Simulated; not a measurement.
# Ionisation potential and electron affinity of Ge2MoN4 (monolayer), part 2 of 2

Aim: where the band edges of Ge2MoN4 (monolayer) lie below the vacuum, level by level.

Density functionals and G0W0, plane waves, PAW, Coulomb interaction cut off across the vacuum. Known limits of the many-body steps: not at the basis limit; coarse mesh for a sheet; no spin-orbit coupling.

So far. Step 4 (PBE0, 6×6×1 mesh): The gap stands +1.04 eV against LDA. Step 5 (G0W0@LDA, 87 bands, 6×6×1 mesh): The gap on the mesh goes from 1.02 eV to 1.78 eV, a correction of +0.75 eV. The program marks an edge row as in doubt. Between the two edge states, bare exchange in place of the xc potential would open the gap by 4.60 eV, and correlation takes back 3.84 eV.

### Step 6. G0W0@LDA, 190 bands, 6×6×1 mesh

Level of this step: G0W0 on LDA, plane waves, PAW; PAW set soft_1.

Another rung: the empty bands reach about as high as the screening cutoff, so the two stay in balance.

Input file input.yaml:

```yaml
crystal:
  lattice:
    - [2.9743497379, 0.0, 0.0]
    - [-1.4871748689, 2.5758624327, 0.0]
    - [0.0, 0.0, 37.7]
  atoms:
    - { symbol: Mo, position: [0.0, 0.0, 0.5] }
    - { symbol: "N", position: [0.3333333333, 0.6666666667, 0.5317146755] }
    - { symbol: "N", position: [0.3333333333, 0.6666666667, 0.4682853245] }
    - { symbol: Ge, position: [0.3333333333, 0.6666666667, 0.5806690192] }
    - { symbol: Ge, position: [0.3333333333, 0.6666666667, 0.4193309808] }
    - { symbol: "N", position: [0.6666666667, 0.3333333333, 0.5964224723] }
    - { symbol: "N", position: [0.6666666667, 0.3333333333, 0.4035775277] }
  periodic: [true, true, false]
kpoints:
  mp_grid: { grid: [6, 6, 1] }
hamiltonian:
  xc: lda
  pseudopotentials: { kind: paw, paw: { folder: soft_1 }, xc_functional: pbe }
scf:
  occupations: { method: fixed }
gw:
  n_empty_bands: 159
  ecut_chi: 39.0
  qp_bands: [v2, c2]
  qp_kpoints: band_edges
  screening: { model: contour_deformation }
```

The run is started by

```sh
dft run input.yaml --threads 4 --pin off --max-ram 17510MiB --backend cpu --events-out ev --progress --plain --runs-dir out
```

Numbers of over 12 decimals in the logs are rounded to 6 here.

What it wrote:

```text
[...]
Crystal: 7 atoms, lattice volume = 288.839 Å³
Basis set: ecut = 420 eV, 5513 PW (Γ)
Bands: 38, of which v1, the nominal top of the filled ones, is band 31 counted from 1 (30 counted from 0)
Symmetry: 12 space group operations
[...]
k-points: 7 of 36 (time reversal used)
[...]
5    33     -2.6814   -16.1807    -4.6851   -22.3492  0.7311    -1.0511    -1.1980  root ?
     6    30     -8.1526   -21.3876     3.8132   -17.4427  0.7378    -8.2845    -8.2843  root
     6    31     -6.4291   -20.6598     1.1632   -20.2328  0.7511    -5.7013    -5.6929  root
     6    32     -4.6960   -17.0088    -2.8997   -21.3226  0.7461    -3.2177    -3.2820  root
     6    33     -2.3246   -15.6733    -4.8272   -21.9759  0.7320    -0.6954    -0.8492  root ?
[key lines of the parts left out:]
SCF converged after 11 iterations
Free energy (F): -14772.405742 eV
Fermi energy:    -5.717392 eV
```

Elapsed: 98 s, on 4 threads of Arm Neoverse N1, shared host; peak memory 1.5 GiB.

This step gave:

```
bands summed                                 : 190
plane waves in the screening matrix          : 189
G0W0 gap on the mesh                         : 1.727 eV
k of the valence top                         : 0, 0, 0
k of the conduction bottom                   : 0.3333, 0.3333, 0
starting gap on the mesh                     : 1.021 eV
least direct G0W0 gap on the computed points : 2.411 eV
```

Against the run with 6×6×1 mesh, 56 empty bands, screening to 19.5 eV, PAW set soft_1 files, the gap moves by −0.05 eV.

### Step 7. G0W0@LDA, 374 bands, 6×6×1 mesh

Changes to input.yaml since step 6:

```diff
@@ -21,5 +21,6 @@
   occupations: { method: fixed }
+  convergence: { dr2_threshold: 1.0e-10 }
 gw:
-  n_empty_bands: 159
-  ecut_chi: 39.0
+  n_empty_bands: 343
+  ecut_chi: 65.0
   qp_bands: [v2, c2]
```

What it wrote:

```text
[...]
Crystal: 7 atoms, lattice volume = 288.839 Å³
Basis set: ecut = 420 eV, 5513 PW (Γ)
Bands: 38, of which v1, the nominal top of the filled ones, is band 31 counted from 1 (30 counted from 0)
Symmetry: 12 space group operations
[...]
k-points: 7 of 36 (time reversal used)
[...]
1    33     -3.1949   -13.8599    -4.6566   -19.7115  0.7524    -1.9421    -1.9999  root
[...]
6    30     -8.1527   -21.3876     3.6389   -17.4428  0.7316    -8.4600    -8.4586  root
     6    31     -6.4291   -20.6598     0.8650   -20.2328  0.7449    -5.9944    -5.9912  root
     6    32     -4.6961   -17.0088    -3.1973   -21.3226  0.7395    -3.5444    -3.5797  root
     6    33     -2.3247   -15.6733    -5.0862   -21.9760  0.7262    -1.0280    -1.1083  root
[key lines of the parts left out:]
SCF converged after 14 iterations
Free energy (F): -14772.405742 eV
Fermi energy:    -5.717444 eV
```

Run time: 5.8 min. Hardware: 4 threads; peak memory 3.1 GiB; 22 min of CPU time.

Numbers from this step:

* bands summed: 374
* plane waves in the screening matrix: 283
* G0W0 gap on the mesh: 1.700 eV
* k of the valence top: 0, 0, 0
* k of the conduction bottom: 0.3333, 0.3333, 0
* starting gap on the mesh: 1.021 eV
* least direct G0W0 gap on the computed points: 2.412 eV

Against the run with 6×6×1 mesh, 159 empty bands, screening to 39 eV, PAW set soft_1 files, the gap moves by −0.03 eV.

### Step 8. G0W0@LDA, 662 bands, 6×6×1 mesh

Changes to input.yaml since step 7:

```diff
@@ -21,6 +21,5 @@
   occupations: { method: fixed }
-  convergence: { dr2_threshold: 1.0e-10 }
 gw:
-  n_empty_bands: 343
-  ecut_chi: 65.0
+  n_empty_bands: 631
+  ecut_chi: 97.5
   qp_bands: [v2, c2]
```

What it wrote:

```text
[...]
Crystal: 7 atoms, lattice volume = 288.839 Å³
Basis set: ecut = 420 eV, 5513 PW (Γ)
Bands: 38, of which v1, the nominal top of the filled ones, is band 31 counted from 1 (30 counted from 0)
Symmetry: 12 space group operations
[...]
k-points: 7 of 36 (time reversal used)
[...]
1    33     -3.1948   -13.8598    -4.8175   -19.7114  0.7490    -2.1193    -2.1607  root
[...]
6    30     -8.1526   -21.3876     3.4560   -17.4427  0.7284    -8.6468    -8.6415  root
     6    31     -6.4291   -20.6598     0.6446   -20.2328  0.7417    -6.2123    -6.2115  root
     6    32     -4.6960   -17.0088    -3.3897   -21.3226  0.7348    -3.7409    -3.7719  root
     6    33     -2.3246   -15.6733    -5.2719   -21.9759  0.7222    -1.2414    -1.2939  root
[key lines of the parts left out:]
SCF converged after 11 iterations
Free energy (F): -14772.405742 eV
Fermi energy:    -5.717392 eV
```

The job ended after 22 min (4 threads; peak memory 7.1 GiB).

Numbers from this step:

- bands summed: 662
- plane waves in the screening matrix: 679
- G0W0 gap on the mesh: 1.716 eV
- k of the valence top: 0, 0, 0
- k of the conduction bottom: 0.3333, 0.3333, 0
- starting gap on the mesh: 1.021 eV
- least direct G0W0 gap on the computed points: 2.440 eV

Against the run with 6×6×1 mesh, 343 empty bands, screening to 65 eV, PAW set soft_1 files, the gap moves by +0.016 eV.

### Step 9. Edges on one scale

Energies in eV below the vacuum level of the top face. Times are wall times on 4 threads of Arm Neoverse N1, shared host, good to a factor of about two.

```tsv
level	mesh	ionisation potential	electron affinity	difference	time
LDA	9×9×1	5.70	4.69	1.01	19 s
HSE06	6×6×1	5.81	4.42	1.39	2.4 min
PBE0	6×6×1	6.17	4.12	2.05	2.4 min
G0W0@LDA, 87 bands	6×6×1	4.71	2.93	1.78	43 s
G0W0@LDA, 190 bands	6×6×1	5.01	3.28	1.73	98 s
G0W0@LDA, 374 bands	6×6×1	5.28	3.58	1.70	5.8 min
G0W0@LDA, 662 bands	6×6×1	5.49	3.77	1.72	22 min
```

### Step 10. What came out

| Property | Result |
| --- | --- |
| LDA | IP 5.70 eV, EA 4.69 eV |
| HSE06 | IP 5.81 eV, EA 4.42 eV |
| PBE0 | IP 6.17 eV, EA 4.12 eV |
| G0W0@LDA, 662 bands (short of the band limit) | IP 5.49 eV, EA 3.77 eV |
| estimated G0W0 limit | IP 5.76 eV, EA 4.02 eV |
| known limits | not at the basis limit; coarse mesh for a sheet; no spin-orbit coupling |

In words: From 87 to 662 bands the ionisation potential grows by +0.78 eV while the gap changes by −0.06 eV. A line in one over the bands estimates limits of 5.76 eV and 4.02 eV; the pair below gives 5.56 eV for the first, so the estimate is still climbing and is likely low. Absolute G0W0 levels, the valence edge above all, usually converge more slowly with bands than the gap, and all values hold for this one mesh. The mesh in the plane is coarse for a sheet; gap and any exciton binding can still move on denser ones. The many-body steps are scalar-relativistic: spin-orbit coupling is not in them. The program marks a band-edge row as in doubt, so the gap is less sure than its digits.

[Paths, hosts, dates, memory and timing lines, banners, echoed tables and standing remarks are left out of the program output.]

[Logs are printed without paths, hosts, clocks, repeated set-up lines and the standing remarks that a program may print on its own settings, such as how far it seeks lower states.]

[Runs of the session that timed out or met a known fault of the program may be left out.]

[Cells called generated may have been cut or substituted from an entry of the Crystallography Open Database or the Materials Project.]

[Hosts, paths, dates, database ids (printed as entryN), source tags and the programs' standing remarks are cut or masked in the printed files.]
